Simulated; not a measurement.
Computed results, one entry a study.

```json
{"subject": "1T-NbSSe bilayer (AA) in a perpendicular field", "lattice_ang": [[3.3797, -0.0, -0.0], [-1.6899, 2.9269, -0.0], [0.0, 0.0, 27.1783]], "atoms": [["Se", 0.6667, 0.3333, 0.3311], ["Nb", 1.0, 1.0, 0.3947], ["S", 0.3333, 0.6667, 0.4503], ["Se", 0.6667, 0.3333, 0.5498], ["Nb", 0.0, 0.0, 0.6129], ["S", 0.3333, 0.6667, 0.6689]], "method": "plane-wave DFT, PBE-D3(BJ), built-in PAW (and 2 further levels or steps)", "program": "unnamed code", "settings_of_one_run": "cutoff 420 eV, 18×18×1 k-mesh, smearing width 0.05 eV, 2 layers, stack 1T-NbSSe bilayer (AA), PAW set soft 2", "cost": "10 runs, 4 min in all on 4 threads of AMD EPYC 9R14 (Zen 4), shared host (the runs of this entry)", "notes": "The program’s warnings: xc potential rough in thin density. There is no gap over 0.03 eV, with or without the field. The first relaxation ran with spin and lost its moment, and the later runs have none; other magnetic states were not tried. Spin-orbit coupling is left out.", "results": {"gap_without_field": "none", "work_function_upper_face": "5.37 eV", "step_between_the_vacuum_levels": "0.472 eV", "equivalent_conductor_thickness_atoms_held": "11.3 Å", "equivalent_conductor_thickness_atoms_relaxed": "11.3 Å"}}
```

[Logs are printed without paths, hosts, clocks, repeated set-up lines and the standing remarks that a program may print on its own settings, such as how far it seeks lower states.]

[Hosts, paths, dates, database ids (printed as entryN), source tags and the programs' standing remarks are cut or masked in the printed files.]

[Maps of the electrostatic potential energy from the program leave out the sawtooth potential of an applied field or a dipole correction, so their vacuum need not be flat; planar profiles and work functions include it.]
